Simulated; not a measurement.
# Work function of Pb(110): what the settings cost and change

How far do functional and pseudopotentials move the work function of Pb(110), and at what cost?

Calculated with the unnamed code; plane-wave DFT, PBE, unnamed-code PAW, in the first sound run; inputs show where later runs differ.

### 1. The structure

The cell holds 7 atoms: 7 Pb. Cell: a = 4.950 Å, b = 3.500 Å, c = 28.501 Å, α = 90.0°, β = 90.0°, γ = 90.0°. Vacuum lies along c.

### 2. Slab, setting PBE, unnamed-code PAW (420 eV)

A work function rests on the faint tail of the density, so the SCF threshold is tight. PBE on the default files comes first; the next runs keep the geometry and change functional or files, each at the cutoff that its files recommend; a relaxation and, for heavy metals, spin-orbit coupling close the ladder.

The input, input.yaml:

```yaml
crystal:
  lattice:
    - [4.95, 0.0, 0.0]
    - [0.0, 3.5001785669, 0.0]
    - [0.0, 0.0, 28.5005357006]
  atoms:
    - { symbol: Pb, position: [0.0, 0.0, 0.3157835381] }
    - { symbol: Pb, position: [0.5, 0.5, 0.3771890254] }
    - { symbol: Pb, position: [0.0, 0.0, 0.4385945127] }
    - { symbol: Pb, position: [0.5, 0.5, 0.5] }
    - { symbol: Pb, position: [0.0, 0.0, 0.5614054873] }
    - { symbol: Pb, position: [0.5, 0.5, 0.6228109746] }
    - { symbol: Pb, position: [0.0, 0.0, 0.6842164619] }
kpoints:
  mp_grid: { grid: [8, 12, 1] }
hamiltonian:
  xc: pbe
scf:
  occupations: { method: fermi_dirac, width: 0.1 }
  convergence: { dr2_threshold: 1.0e-09 }
efield:
  axis: 3
  dipole_correction: true
  ramp_position: 0.97
  ramp_width: 0.06
output:
  write_potential: true
  write_density: true
  volumetric_format: npy
  elf: true
```

Launch:

```console
> dft run input.yaml --threads 2 --pin off --max-ram 3072MiB --backend cpu --events-out ev --progress --plain --runs-dir out
```

Numbers of over 12 decimals in the logs are rounded to 6 here.

The program printed:

```text
Engine: dft, aarch64-unknown-linux-gnu
Pseudopotentials: kind: paw
Pseudopotential: Pb, paw, valence charge 14, recommended cutoff 420 eV (normal), Pb.paw
Functional definition: PBE
  parameter kappa = 0.804
  parameter beta = 0.066725
  exchange = pbe_x(kappa = kappa, mu = beta*pi^2/3)
  correlation = pbe_c(beta = beta)
Crystal: 7 atoms, lattice volume = 493.797 Å³
Basis set: ecut = 420 eV, 9657 PW (Γ)
Bands: 59, of which v1, the nominal top of the filled ones, is band 49 counted from 1 (48 counted from 0)
Symmetry: 4 space group operations
k-points: 35 of 96
Non-local potential: Pb, projectors of the file, l = 0: 2, l = 1: 2, l = 2: 2, l = 3: 2
PAW form: soft (Blöchl's): semilocal exchange-correlation on the pseudo side does not see the compensation charge
PAW one-centre angular grid: Pb, 590 points (default); XC on 64 Gauss nodes
Initial density: superposition of atomic densities (neutral atoms: chi_scale 0, normalization atom), corrected by the library's trained network
Initial wavefunctions: pseudopotential atomic-orbital guess
Functional: x = pbe(κ = 0.804, μ = 0.219515), c = pbe(β = 0.066725)
SCF iter   1: F=—  HF=-83344.100680 eV  |F-HF|=—  |Δ(HF+E_count)|=         —  Δρ=6.32e-4  dr2=8.26e-3  ethr=1.77e-3  p=0.000 e·Å  D=9.15e-14 V/Å  ΔV_dip=-0.00 eV  dr2_dipole=5.91e-8  V_vac-E_F(+/−)=3.56/3.56 eV  ⟨swp⟩=8.9  Hψ=8583  notcnv=0
efield: sawtooth ramp at fractional position 0.9700 (set: `efield.ramp_position`, or a place that a band, a saddle search or an elastic batch's reference lends), width 0.0600; the density the first Hamiltonian is built on has a dipole p = 0.000 e·Å; the dipole correction subtracts the counter field D = 9.15e-14 V/Å, which shifts the + side's vacuum level by -0.00 eV against the − side's; the planar-averaged density in the ramp window peaks in size at 8.8e-6 e/Å³
preconditioner: auto → LDOS  [metal: Δε(μ)=0.045 eV  Ē_g=15.667 eV  σ=0.100 eV  W_gap=0.11  n_scr=66 (ndim 8)  ℏωp=16.5 eV  f_vac=0.516  D(μ)=4.23/eV (n_scr^D=10)  β→1.0]
SCF iter   2: F=—  HF=-83344.104186 eV  |F-HF|=—  |Δ(HF+E_count)|=   3.51e-3  Δρ=3.25e-4  dr2=8.14e-4  ethr=8.43e-6  p=0.000 e·Å  D=3.68e-6 V/Å  ΔV_dip=-0.00 eV  dr2_dipole=5.36e-8  V_vac-E_F(+/−)=3.66/3.66 eV  ⟨swp⟩=2.6  Hψ=4481  notcnv=0  defer=12
SCF iter   3: F=—  HF=-83344.104241 eV  |F-HF|=—  |Δ(HF+E_count)|=   5.49e-5  Δρ=2.25e-4  dr2=3.68e-4  ethr=8.31e-7  p=0.000 e·Å  D=1.39e-6 V/Å  ΔV_dip=-0.00 eV  dr2_dipole=7.97e-11  V_vac-E_F(+/−)=3.69/3.69 eV  ⟨swp⟩=2.0  Hψ=3859  notcnv=0  defer=12
SCF iter   4: F=—  HF=-83344.104132 eV  |F-HF|=—  |Δ(HF+E_count)|=   1.09e-4  Δρ=3.86e-5  dr2=1.44e-5  ethr=3.76e-7  p=0.000 e·Å  D=6.51e-7 V/Å  ΔV_dip=-0.00 eV  dr2_dipole=4.27e-10  V_vac-E_F(+/−)=3.69/3.69 eV  ⟨swp⟩=2.0  Hψ=3784  notcnv=0  defer=12
SCF iter   5: F=—  HF=-83344.104131 eV  |F-HF|=—  |Δ(HF+E_count)|=   6.96e-7  Δρ=1.83e-5  dr2=2.85e-6  ethr=1.47e-8  p=0.000 e·Å  D=6.57e-8 V/Å  ΔV_dip=-0.00 eV  dr2_dipole=1.85e-13  V_vac-E_F(+/−)=3.70/3.70 eV  ⟨swp⟩=2.0  Hψ=3729  notcnv=0  defer=12
SCF iter   6: F=—  HF=-83344.104298 eV  |F-HF|=—  |Δ(HF+E_count)|=   1.67e-4  Δρ=3.09e-6  dr2=7.15e-8  ethr=2.91e-9  p=-0.000 e·Å  D=-1.60e-8 V/Å  ΔV_dip=0.00 eV  dr2_dipole=9.43e-12  V_vac-E_F(+/−)=3.70/3.70 eV  ⟨swp⟩=2.0  Hψ=3798  notcnv=0  defer=12
SCF iter   7: F=—  HF=-83344.104298 eV  |F-HF|=—  |Δ(HF+E_count)|=   1.13e-7  Δρ=8.36e-7  dr2=7.23e-9  ethr=7.30e-11  p=0.000 e·Å  D=1.36e-8 V/Å  ΔV_dip=-0.00 eV  dr2_dipole=2.90e-15  V_vac-E_F(+/−)=3.70/3.70 eV  ⟨swp⟩=3.3  Hψ=4330  notcnv=0  defer=12
SCF iter   8: F=—  HF=-83344.104298 eV  |F-HF|=—  |Δ(HF+E_count)|=  4.51e-10  Δρ=3.30e-7  dr2=1.48e-9  ethr=1.02e-12  p=0.000 e·Å  D=8.80e-9 V/Å  ΔV_dip=-0.00 eV  dr2_dipole=3.54e-15  V_vac-E_F(+/−)=3.70/3.70 eV  ⟨swp⟩=8.2  Hψ=7719  notcnv=0
SCF iter   9: F=-83344.104298 eV  HF=-83344.104298 eV  |F-HF|=2.91e-11  |Δ(HF+E_count)|=  1.31e-10  Δρ=8.94e-8  dr2=3.79e-11  ethr=1.02e-12  p=0.000 e·Å  D=5.09e-9 V/Å  ΔV_dip=-0.00 eV  dr2_dipole=1.45e-14  V_vac-E_F(+/−)=3.70/3.70 eV  ⟨swp⟩=2.8  Hψ=4071  notcnv=0
SCF 1 converged in 9 iterations: F = -83344.104298 eV  dr2 = 3.79e-11
  greatest PAW one-centre occupation: 0.979 electrons in one spin orbital (limit 2), on the Pb atom at site 0 (counted from 0), in its partial waves of l = 2
WARN: The output density's exchange-correlation potential varies sharply where the density is thin. Do not read a vacuum level from v_tot or v_xc, or from such a field of the output density. On a cell that repeats whose density bears no net charge and no dipole along the vacuum's axis use v_es (v_loc + v_h of the components); under efield.dipole_correction with no amplitude use v_es + v_field, which holds any externa [...]
SCF converged after 9 iterations
Free energy (F): -83344.104298 eV
Harris-Foulkes:  -83344.104298 eV  (|F-HF|=2.91e-11)
Internal energy: -83343.964426 eV  (E = F + TS)
E sigma→0 (E₀):  -83344.034362 eV
Entropy (-TS):   -0.139872 eV (-19.982 meV/atom)
Fermi energy:    2.614350 eV
Dipole field:    D = -0.000000 V/Å  (p = -0.000000 e·Å, saw-weighted, corrected)
Work function:   Φ+ = 3.7002 eV   Φ− = 3.7002 eV
Levels:          The Fermi level and band energies are counted from a zero that moves with the ramp; work functions are not
--- Per-component energies (eV) ---
  E_band       = -1072.395509
  E_kinetic    = 2019.321437
  E_local      = -85205.406403  (includes V_loc(G=0)·N_el)
  E_nonlocal   = 2446.670201
  E_hartree    = 41467.098573
  E_xc         = -1543.144942
  E_vxc        = -924.242063  (∫ρ·V_xc dr)
  E_paw        = -72838.742268  (= ΣΔE_a)
  E_vpaw       = -2342.936457  (= ΣTr[D̂ρ^β])
  E_aug_tail   = 0.000343  (compensation charges beyond the density's cutoff)
  E_efield     = 0.000000  (sawtooth field / dipole correction)
  E_vefield    = 0.000000  (∫n·V_field dr)
  E_ewald      = 30310.238633
  E_smearing   = -0.139872  (= −TS)
  E_closure    = 0.000000  (closes the sum)
  Σ components = -83344.104298   (vs F -83344.104298, Δ=0.00e0)
--- Band table (eV; the first three rows and the last of 35) ---
  k-point 0: bands = [... 45 lower, 1.2832, 1.6075, 2.2379, 2.7075, 3.1481, 3.6962, 4.6088, 4.9057, ... 6 higher]
  k-point 1: bands = [... 45 lower, 1.3085, 1.7015, 2.3096, 2.7304, 3.2271, 3.7893, 4.1040, 4.6327, ... 6 higher]
  k-point 2: bands = [... 45 lower, 1.3149, 1.9791, 2.3851, 2.6941, 2.8717, 3.4562, 3.5099, 4.0887, ... 6 higher]
  k-point 34: bands = [... 45 lower, -0.5647, 0.3897, 0.4620, 1.2175, 1.8051, 1.9375, 3.0353, 3.2413, ... 6 higher]
```

Run time: 2.6 min. Hardware: 2 threads of Arm Neoverse N1, shared host; peak memory 1.3 GiB.

This step gave:

```
energy at zero smearing   : -83344.0344 eV
work function, upper face : 3.700 eV
```

Running mean over 1.75 Å of the planar mean; the ramp of the sawtooth is left out. The electron's electrostatic potential energy less the Fermi level by z:

z (Å), electron's electrostatic potential energy less the Fermi level (eV) and a bar from the least value:
```
      3.5       3.70 ##############################
      4.0       3.70 ##############################
      4.5       3.70 ##############################
      5.0       3.70 ##############################
      5.5       3.69 ##############################
      6.0       3.65 ##############################
      6.5       3.56 ##############################
      7.0       3.24 #############################
      7.5       2.09 #########################
      8.0      -0.30 #################
      8.5      -2.92 #########
      9.0      -4.76 ###
      9.5      -5.32 #
     10.0      -5.43 #
     10.5      -5.45 
     11.0      -5.47 
     11.5      -5.50 
     12.0      -5.54 
     12.5      -5.56 
     13.0      -5.57 
     13.5      -5.58 
     14.0      -5.59 
     14.5      -5.59 
     15.0      -5.58 
     15.5      -5.57 
     16.0      -5.56 
     16.5      -5.54 
     17.0      -5.50 
     17.5      -5.47 
     18.0      -5.45 
     18.5      -5.43 #
     19.0      -5.32 #
     19.5      -4.76 ###
     20.0      -2.92 #########
     20.5      -0.31 #################
     21.0       2.09 #########################
     21.5       3.24 #############################
     22.0       3.56 ##############################
     22.5       3.65 ##############################
     23.0       3.69 ##############################
     23.5       3.70 ##############################
     24.0       3.70 ##############################
     24.5       3.70 ##############################
     25.0       3.70 ##############################
```

Electrostatic potential energy in the ca plane at fractional y = 0.000, with atoms of Pb within 0.2 Å of it. With pseudopotentials it is smooth inside the atoms' cores, unlike the true potential.

Ten even steps from '0' (-39 eV) to '9' (6 eV), each cell a mean:
```
02103899710210589850120179983012048999999999
20026899851003799973001589986200278999999999
76678999986568999998656899998766789999999999
98899999999899999999989999999988999999999999
99999999999999999999999999999999999999999999
99999999999999999999999999999999999999999999
99999999999999999999999999999999999999999999
99999999999999999999999999999999999999999999
99999999999999999999999999999999999999999999
88889999998788999998878999999888899999999999
52247999874236899986324789997422589999999999
00005899730001689861000379985000058999999999
03302899711420589850241179982033038999999999
```
Columns run along c (16.0 Å, from fractional 0.30 to 0.86 of the cell; values clipped at the 3rd and 97th percentile), rows up along a (5.0 Å). Atoms in or near the plane, at fractional coordinates: Pb at (0.32, 0.00), Pb at (0.44, 0.00), Pb at (0.56, 0.00), Pb at (0.68, 0.00).

Valence density in the ca plane at fractional y = 0.000, with atoms of Pb within 0.2 Å of it. It is the smooth field of the valence electrons, not physical close to the nuclei.

Ten steps, logarithmic in the rise over the least value, from '0' (0.00 × 1e0 e/Å³) to '9' (9.22 × 1e0 e/Å³), each cell a mean:
```
79975212368986421246898632125799742100000000
57753211246765311135676421123577532000000000
34432111123443211123443211112344321000000000
12211111112221111111222111111122110000000000
01111111111111111111111111111111000000000000
00011111111001111111001111111100000000000000
00011111110001111111000111111100000000000000
00011111111111111111111111111100000000000000
11111111111111111111111111111111100000000000
23322111122322111112232211112233210000000000
45543111235554211124555321113455421000000000
68864211357886321236887531124688642100000000
89985212368997421247998632125899852100000000
```
Columns run along c (16.0 Å, from fractional 0.30 to 0.86 of the cell), rows up along a (5.0 Å). Atoms in or near the plane, at fractional coordinates: Pb at (0.32, 0.00), Pb at (0.44, 0.00), Pb at (0.56, 0.00), Pb at (0.68, 0.00).

ELF in the ca plane at fractional y = 0.000, with atoms of Pb within 0.2 Å of it. It is the smooth field of the valence electrons, not physical close to the nuclei.

Ten even steps from '0' (0.00) to '9' (0.48), each cell a mean:
```
50047556773016864686103776557400599974200000
86676555677678754578767765556766899963100000
88766554567777643467777654556678898742100000
77655544445655444445565444455567776421000000
44444443333333344433333333444444432100000000
12334443322222344432222233444332110000000000
12334443322222344432222233444332100000000000
23344443332223344433222333444433221000000000
66555444334444344434444334445556654210000000
87765544456776544456776544455677887531000000
88876555678887654567888765556788899853100000
73367556785247754577425876557633799974100000
30037656771005864685001776567300399984200000
```
Columns run along c (16.0 Å, from fractional 0.30 to 0.86 of the cell), rows up along a (5.0 Å). Atoms in or near the plane, at fractional coordinates: Pb at (0.32, 0.00), Pb at (0.44, 0.00), Pb at (0.56, 0.00), Pb at (0.68, 0.00).

The work function is 3.700 eV.

### 3. Run

This step: plane-wave DFT, LDA, unnamed-code PAW (unnamed code).

input.yaml, as its differences from that of step 2:

```diff
@@ -16,3 +16,3 @@
 hamiltonian:
-  xc: pbe
+  xc: lda
 scf:
@@ -29,2 +29 @@
   volumetric_format: npy
-  elf: true
```

The program printed:

```text
[...]
Crystal: 7 atoms, lattice volume = 493.797 Å³
Basis set: ecut = 420 eV, 9657 PW (Γ)
Bands: 59, of which v1, the nominal top of the filled ones, is band 49 counted from 1 (48 counted from 0)
Symmetry: 4 space group operations
k-points: 35 of 96
[...]
k-point 0: bands = [... 45 lower, 0.9520, 1.2854, 1.9182, 2.3608, 2.8187, 3.3614, 4.2647, 4.5431, ... 6 higher]
  k-point 1: bands = [... 45 lower, 0.9759, 1.3789, 1.9892, 2.3820, 2.8968, 3.4542, 3.7649, 4.2855, ... 6 higher]
  k-point 2: bands = [... 45 lower, 0.9787, 1.6551, 2.0593, 2.3414, 2.5561, 3.1232, 3.1885, 3.7552, ... 6 higher]
  k-point 34: bands = [... 45 lower, -0.8771, 0.0736, 0.1451, 0.8920, 1.4815, 1.6122, 2.7197, 2.9098, ... 6 higher]
[key lines of the parts left out:]
SCF converged after 9 iterations
Free energy (F): -81215.171015 eV
Fermi energy:    2.277219 eV
Dipole field:    D = -0.000000 V/Å  (p = -0.000000 e·Å, saw-weighted, corrected)
Work function:   Φ+ = 4.0027 eV   Φ− = 4.0027 eV
```

The job ended after 2.5 min (2 threads; peak memory 1.3 GiB).

The work function is 4.003 eV, +0.302 eV from the run “PBE, unnamed-code PAW (420 eV)”, at 0.94 times its CPU time.

### 4. Slab

This step: plane-wave DFT, PBEsol, unnamed-code PAW (unnamed code).

input.yaml, as its differences from that of step 3:

```diff
@@ -16,3 +16,3 @@
 hamiltonian:
-  xc: lda
+  xc: pbesol
 scf:
```

The program printed:

```text
[...]
Crystal: 7 atoms, lattice volume = 493.797 Å³
Basis set: ecut = 420 eV, 9657 PW (Γ)
Bands: 59, of which v1, the nominal top of the filled ones, is band 49 counted from 1 (48 counted from 0)
Symmetry: 4 space group operations
k-points: 35 of 96
[...]
k-point 0: bands = [... 45 lower, 1.1546, 1.4816, 2.1233, 2.5809, 3.0236, 3.5869, 4.4970, 4.7791, ... 6 higher]
  k-point 1: bands = [... 45 lower, 1.1801, 1.5757, 2.1951, 2.6038, 3.1026, 3.6803, 3.9767, 4.5201, ... 6 higher]
  k-point 2: bands = [... 45 lower, 1.1870, 1.8535, 2.2674, 2.5668, 2.7466, 3.3317, 3.3835, 3.9778, ... 6 higher]
  k-point 34: bands = [... 45 lower, -0.6957, 0.2578, 0.3338, 1.0883, 1.6815, 1.8125, 2.9064, 3.1220, ... 6 higher]
[key lines of the parts left out:]
SCF converged after 9 iterations
Free energy (F): -82283.529071 eV
Fermi energy:    2.488585 eV
Dipole field:    D = -0.000000 V/Å  (p = -0.000000 e·Å, saw-weighted, corrected)
Work function:   Φ+ = 3.7777 eV   Φ− = 3.7777 eV
```

Wall time 2.6 min (2 threads); peak memory 1.3 GiB; 4.4 min of CPU time.

The work function is 3.778 eV, +0.078 eV from the run “PBE, unnamed-code PAW (420 eV)”, at 0.94 times its CPU time.

### 5. Slab

This step: plane-wave DFT, RPBE, unnamed-code PAW (unnamed code).

input.yaml, as its differences from that of step 4:

```diff
@@ -16,3 +16,3 @@
 hamiltonian:
-  xc: pbesol
+  xc: rpbe
 scf:
```

The program printed:

```text
[...]
Crystal: 7 atoms, lattice volume = 493.797 Å³
Basis set: ecut = 420 eV, 9657 PW (Γ)
Bands: 59, of which v1, the nominal top of the filled ones, is band 49 counted from 1 (48 counted from 0)
Symmetry: 4 space group operations
k-points: 35 of 96
[...]
k-point 0: bands = [... 45 lower, 1.4203, 1.7386, 2.3678, 2.8517, 3.2820, 3.8269, 4.7407, 5.0523, ... 6 higher]
  k-point 1: bands = [... 45 lower, 1.4459, 1.8327, 2.4395, 2.8750, 3.3613, 3.9199, 4.2433, 4.7665, ... 6 higher]
  k-point 2: bands = [... 45 lower, 1.4530, 2.1107, 2.5172, 2.8389, 3.0027, 3.5912, 3.6427, 4.2191, ... 6 higher]
  k-point 34: bands = [... 45 lower, -0.4332, 0.5194, 0.5941, 1.3508, 1.9362, 2.0718, 3.1703, 3.3712, ... 6 higher]
[key lines of the parts left out:]
SCF converged after 9 iterations
Free energy (F): -83450.998576 eV
Fermi energy:    2.751570 eV
Dipole field:    D = -0.000000 V/Å  (p = -0.000000 e·Å, saw-weighted, corrected)
Work function:   Φ+ = 3.5615 eV   Φ− = 3.5614 eV
```

It took 2.6 min on 2 threads; peak memory 1.3 GiB.

The work function is 3.561 eV, -0.139 eV from the run “PBE, unnamed-code PAW (420 eV)”, at 0.97 times its CPU time.

### 6. Slab

This step: plane-wave DFT, r2SCAN, unnamed-code PAW (unnamed code).

input.yaml, as its differences from that of step 5:

```diff
@@ -16,3 +16,3 @@
 hamiltonian:
-  xc: rpbe
+  xc: r2scan
 scf:
```

The program printed:

```text
[...]
Crystal: 7 atoms, lattice volume = 493.797 Å³
Basis set: ecut = 500 eV, 12493 PW (Γ), exchange–correlation on 160×108×864 points (64 copies of the dense FFT grid, shifted against one another)
Bands: 59, of which v1, the nominal top of the filled ones, is band 49 counted from 1 (48 counted from 0)
Symmetry: 4 space group operations
k-points: 35 of 96
[...]
k-point 0: bands = [... 45 lower, 1.1994, 1.4378, 2.1519, 2.7039, 3.0805, 3.6907, 4.7342, 4.9144, ... 6 higher]
  k-point 1: bands = [... 45 lower, 1.2206, 1.5371, 2.2226, 2.7246, 3.1636, 3.7869, 4.1083, 4.7579, ... 6 higher]
  k-point 2: bands = [... 45 lower, 1.2078, 1.8302, 2.2745, 2.6680, 2.8611, 3.4043, 3.5236, 4.1069, ... 6 higher]
  k-point 34: bands = [... 45 lower, -0.7863, 0.1959, 0.2628, 1.0453, 1.6510, 1.8008, 3.0403, 3.1524, ... 6 higher]
[key lines of the parts left out:]
SCF converged after 10 iterations
Free energy (F): -83445.130418 eV
Fermi energy:    2.549337 eV
Dipole field:    D = 0.000000 V/Å  (p = 0.000000 e·Å, saw-weighted, corrected)
Work function:   Φ+ = 3.7583 eV   Φ− = 3.7583 eV
```

Elapsed: 6.1 min, on 2 threads; peak memory 2.2 GiB; 11 min of CPU time.

The work function is 3.758 eV, +0.058 eV from the run “PBE, unnamed-code PAW (420 eV)”, at 2.4 times its CPU time.

### 7. Slab

This step: plane-wave DFT, PBE, JTH PAW (unnamed code).

input.yaml, as its differences from that of step 6:

```diff
@@ -16,3 +16,4 @@
 hamiltonian:
-  xc: r2scan
+  xc: pbe
+  pseudopotentials: { kind: paw, source: jth }
 scf:
```

The program printed:

```text
Warning: <dir> the checks of this Pb dataset prove no rule for summing its radial tables, as where they were carried onto another mesh than they were made on, and Gregory's rule is taken, under which a leading mesh point left out moves its sums only by what lay on the interval it spanned. That does not make them correct, and they differ from Quantum ESPRESSO's on this file; a re-export a fraction of a mesh step off can move them. hamiltonian.pseudopotentials.radial_quadrature: simpson_from_first_knot sums it by `pw.x`'s rule; on a PAW file no value gives `pw.x`'s numbers. What more to know: hamiltonian.pseudopotentials.radial_quadrature, in the input reference
Engine: dft, aarch64-unknown-linux-gnu
Pseudopotentials: kind: paw
Pseudopotential: Pb, paw, valence charge 14, recommended cutoff 1800 eV (normal), Pb.paw
Functional definition: PBE
  parameter kappa = 0.804
  parameter beta = 0.066725
  exchange = pbe_x(kappa = kappa, mu = beta*pi^2/3)
  correlation = pbe_c(beta = beta)
name one with --spill-dir DIR, on a local disk that has 2.26 GiB free on top of a fifth of its size, which is kept free (a 1 TiB disk: 207.06 GiB free)
with nothing else changed it takes a maximum of at least 3.48 GiB, with nothing to spare, and 3.82 GiB leaves up to a tenth: --max-ram 3.82GiB where that set the maximum, else more of the term that did, and with no share typed, where 3.82 GiB is over 0.88 of the host's memory or its container's limit, a share of 0.88 or more that holds the maximum too (--max-ram-frac F), where one does; The budget is ten elevenths of [...]
```

It took 5.8 s on 2 threads; peak memory 0.47 GiB.

The input was rejected at the start.

[end of part 1 of 2]

[Logs are printed without paths, hosts, clocks, repeated set-up lines and the standing remarks that a program may print on its own settings, such as how far it seeks lower states.]

[Hosts, paths, dates, database ids (printed as entryN), source tags and the programs' standing remarks are cut or masked in the printed files.]

[Maps of the electrostatic potential energy from the unnamed code leave out the sawtooth potential of an applied field or a dipole correction, so their vacuum need not be flat; planar profiles and work functions include it.]
